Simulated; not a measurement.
# Tunnelling conductance between two Ag(100) faces at gaps of 4 and 5.5 Å, from a rectangular barrier

Two flat silver faces a few ångströms apart conduct by tunnelling. Anyone who reads a distance from a tunnelling current, or estimates the resistance of a contact about to close, needs the conductance per area and its fall with the gap. The rectangular barrier gives both in one line, once it is settled where the barrier begins.

## From channels to a formula

At small bias each wave vector k parallel to the surface is one conduction channel with transmission T. Landauer's formula sums the channels at the Fermi level:

G/A = G₀ ∫ d²k/(2π)² T(E_F, k), G₀ = 2e²/h

The first approximation replaces the vacuum gap by a rectangle of width s whose top lies the work function φ above the Fermi level. Motion along the surface takes energy from the motion across, so the wave decays at the rate √(κ² + k²), with

κ = √(2m₀φ)/ħ

The second approximation sets the prefactor of the transmission, which describes the matching of the waves at the two faces, to one:

T ≈ exp(−2s√(κ² + k²))

The third holds for 2κs ≫ 1, when only small k contributes. Then √(κ² + k²) ≈ κ + k²/2κ, and the integral may run to infinity:

∫ d²k/(2π)² T ≈ exp(−2κs) (1/2π) ∫₀^∞ k exp(−sk²/κ) dk = κ/(4πs) exp(−2κs)

Hence

G/A = G₀ κ/(4πs) exp(−2κs)

This has the form of Simmons's formula at low bias.

The expansion can be checked. With q = √(κ² + k²) and k dk = q dq, the unexpanded integral is

(1/2π) ∫_κ^∞ q exp(−2sq) dq = κ/(4πs) exp(−2κs) [1 + 1/(2κs)]

so the Gaussian form is too low by the fraction 1/(2κs) of its own value.

## Where the barrier begins

Let g be the distance between the outermost atomic planes. In the jellium picture the metal ends half a layer spacing d outside its last atoms. Two faces together take away d:

s_J = g − d

The other choice is the image plane, the centroid of the screening charge, at z₀ outside the last atoms:

s_I = g − 2z₀

The response of a slab to a field F gives z₀. The field induces charges ±ε₀F per area on two sheets a distance ℓ apart, hence a dipole ε₀F A_s ℓ in a cell of area A_s. With α the dipole per unit field and t the distance between the slab's outer atomic planes,

ℓ = α/(ε₀A_s), z₀ = (ℓ − t)/2

In the junction and in this slab the atoms stand where the measured lattice of silver puts them; they were not relaxed. The gaps, d, A_s and t in the table below are therefore set geometry, although their origin reads "computed". Results of a calculation are φ, α and the conductance.

## The numbers for silver

| quantity | symbol | value | unit | origin |
| --- | --- | --- | --- | --- |
| work function of Ag(100), from a free slab | φ | 4.296 | eV | computed [1] |
| spacing of the atomic layers | d | 2.043 | Å | computed [2] |
| smaller gap, between the outermost atomic planes | g_1 | 4.000 | Å | computed [2] |
| larger gap | g_2 | 5.500 | Å | computed [2] |
| computed conductance per area at the smaller gap | G_1 | 2.737×10¹⁴ | S/m² | computed [2] |
| dipole of a cell of a Ag(100) slab per unit field | α | 0.7127 | e Å²/V | computed [3] |
| area of that cell | A_s | 8.364 | Å² | computed [3] |
| distance between that slab's outer atomic planes | t | 12.27 | Å | computed [3] |

[1] Computed: unnamed code, plane-wave DFT, PBE, built-in PAW.

[2] Computed: unnamed code, plane-wave DFT, PBE, PAW files; density and current solved under bias between two reservoirs (Landauer), atoms at typed places.

[3] Computed: unnamed code, plane-wave DFT, PBE, built-in PAW; screening of a field by a metal slab.

Constants: ħ^2/2m_0 = 3.81 eV Å²; G_0 = 7.7481×10⁻⁵ S; ε_0 = 8.8542×10⁻¹² F/m; e = 1.6022×10⁻¹⁹ C.

**Decay constant.**

κ = √(φ/(ħ²/2m₀)) = √(4.296 eV / 3.81 eV Å²) = 1.062 Å⁻¹

**Larger gap, jellium edges.**

s_J = 5.500 − 2.043 = 3.457 Å

The factor 10²⁰ turns Å⁻² into m⁻²:

G_J = 7.7481×10⁻⁵ S × 1.062/(4π × 3.457) × 10²⁰ m⁻² × exp(−2 × 1.062 × 3.457)

The exponent is −7.343 and the exponential 6.473×10⁻⁴, so

G_J = 1.23×10¹¹ S/m²

**Image plane.** In units of e/(V Å) the vacuum permittivity is

ε₀ = 8.8542×10⁻¹² / 1.6022×10⁻¹⁹ × 10⁻¹⁰ = 0.005526 e/(V Å)

ℓ = 0.7127/(0.005526 × 8.364) = 15.42 Å

z₀ = (15.42 − 12.27)/2 = 1.58 Å

This takes each sheet to carry the full charge ε₀F. The charge induced on the slab falls slightly short of that, and its centroid, read directly from the density, lies slightly further out. The barrier would be a little narrower and G_I a little higher, by far less than the miss found below.

**Larger gap, image planes.**

s_I = 5.500 − 2 × 1.58 = 2.34 Å

G_I = 7.7481×10⁻⁵ S × 1.062/(4π × 2.34) × 10²⁰ m⁻² × exp(−2 × 1.062 × 2.34)

The exponent is −4.970 and the exponential 0.006942, so

G_I = 1.94×10¹² S/m²

As a resistance times area, with 1 m² = 10¹² µm²:

RA = 10¹²/(1.94×10¹²) = 0.515 Ω µm²

The choice of plane alone changes the conductance by a factor of about 16.

**Fall from the smaller to the larger gap.** The ratio of the formula at the two gaps is

G₁/G₂ = (s₂/s₁) exp(2κ(g₂ − g₁))

With jellium widths, s₁ = 4.000 − 2.043 = 1.957 Å and

G₁/G₂ = 3.457/1.957 × exp(2 × 1.062 × 1.500) = 1.766 × exp(3.186) = 42.7

Image planes would leave less than 1 Å of barrier at the smaller gap, where 2κs ≫ 1 no longer holds.

## Against the self-consistent junction

The reference is a density-functional calculation (PBE) of the whole junction, with the transmission summed over the surface zone.

| quantity | model | reference value | unit | model less reference |
| --- | --- | --- | --- | --- |
| conductance per area at the larger gap, jellium edges; reference: transmission of the self-consistent junction summed over the surface zone | 1.23×10¹¹ | 2.67×10¹³ (a) | S/m² | −2.66×10¹³ (factor 0.0046) |
| the same, image planes | 1.94×10¹² | 2.67×10¹³ (a) | S/m² | −2.48×10¹³ (factor 0.073) |
| fall between the two gaps | 42.7 | 10.3 (a) | – | +32.4 (+315 %) |

(a) Full calculation, as in [2].

The formula is too low by a factor of about 200 with jellium edges and about 14 with image planes, yet the factor by which it makes the conductance fall between the two gaps is about four times too large.

The neglected prefactor is not enough. For a sharp step between free-electron metals it reaches four at most, and the Gaussian expansion costs only about a fifth with image planes. Nor does the position of the Fermi level explain the miss, as the computed transmission at the larger gap shows.

For weighing the reference: computed transmission of a cell without bias, mean over the surface zone, wider junction (computed: unnamed code, plane-wave DFT, PBE, PAW files; density and current solved under bias between two reservoirs (Landauer), atoms at typed places):

| E − E_F (eV) | T |
| --- | --- |
| −0.216 | 0.0233 |
| −0.108 | 0.0259 |
| 0 | 0.0287 |
| 0.108 | 0.0320 |
| 0.216 | 0.0352 |

The transmission rises smoothly through the Fermi level, and a shift of 0.1 eV changes it by roughly a tenth.

The fall tells more. Its exponential part, 42.7/1.766 = 24.2, does not depend on where the barrier begins, and it already exceeds the computed 10.3. Moving the planes further out could therefore reproduce the conductance at one gap, but not its change with distance.

This points to the rectangle of full height φ as the assumption that fails. At these gaps the tails of the two surfaces overlap, and the barrier is rounded, with its top below the vacuum level. This raises the conductance at both gaps (argued). A lower barrier also means a smaller κ and a slower fall, although part of that is undone as the barrier recovers its height on widening.

A second cause acts at the smaller gap. The computed conductance there is about ten times that at the larger one, so the mean transmission of a cell is about 0.3. A channel cannot transmit more than one, and the easiest channels must lie above the mean. The junction has thus left the limit of weak tunnelling and is on the way to open contact, where the conductance levels off instead of growing exponentially (argued).

The reference has limits of its own. Its faces are ideal cuts through the measured lattice; relaxed faces, and the lattice constant that PBE itself would choose, are not part of this comparison. The calculations also warn that the exchange-correlation potential is rough where the density is thin, and the gap is such a region; what this does to the conductance was not tested. Finally, a semilocal functional has no image tail. Taken alone, that tail would lower the barrier, raise the conductance and enlarge the miss (argued). With the other points open, the comparison does not settle whether real faces conduct better or worse than the reference.

## What limits the accuracy

Among the inputs it is the barrier width. From the formula,

d ln G/ds = −(2κ + 1/s) ≈ −2.5 per Å

so a third of an ångström changes G by rather more than a factor of two, and the widths from the two reasonable choices of plane differ by over an ångström.

The work function matters less. Since κ ∝ √φ,

d ln G/d ln φ = ½ − κs

which is about −3 for jellium edges and −2 for image planes. An error of 0.3 eV would change G by roughly a fifth for jellium edges, and by less for image planes.

For silver faces 4 to 5.5 Å apart the formula thus gives about 10¹¹ to 2×10¹² S/m² at the larger gap, depending on where the barrier begins, and a fortyfold fall between the two. Neither figure should be used for design: measured against the self-consistent junction with unrelaxed faces, the conductance is more than an order of magnitude too low, and a distance change read from the current with this κ would come out too small. By its assumptions the formula belongs to wider gaps, where the barrier has regained its full height and every channel transmits weakly; the two gaps compared here do not show how well it does there.

Wall times in the study that this comes from, which may hold more runs than are used here (PBE, Ag, cutoff 420 eV), on shared hosts:

| run | atoms | k-mesh | hardware | runs | wall time |
| --- | --- | --- | --- | --- | --- |
| SCF | 7 | 18×18×1 | 4 threads of Arm Neoverse N1 | 8 | 64 to 76 s each |
| SCF and current under bias | 24 | 7×7×1 | 4 threads of Arm Neoverse V1 | 2 | 6.9 to 7 min each |
| SCF | 7 | 14×14×1 | 4 threads of Arm Neoverse N1 | 1 | 51 s |
| relaxation of atoms | 7 | 14×14×1 | 4 threads of Arm Neoverse N1 | 1 | 2 min |
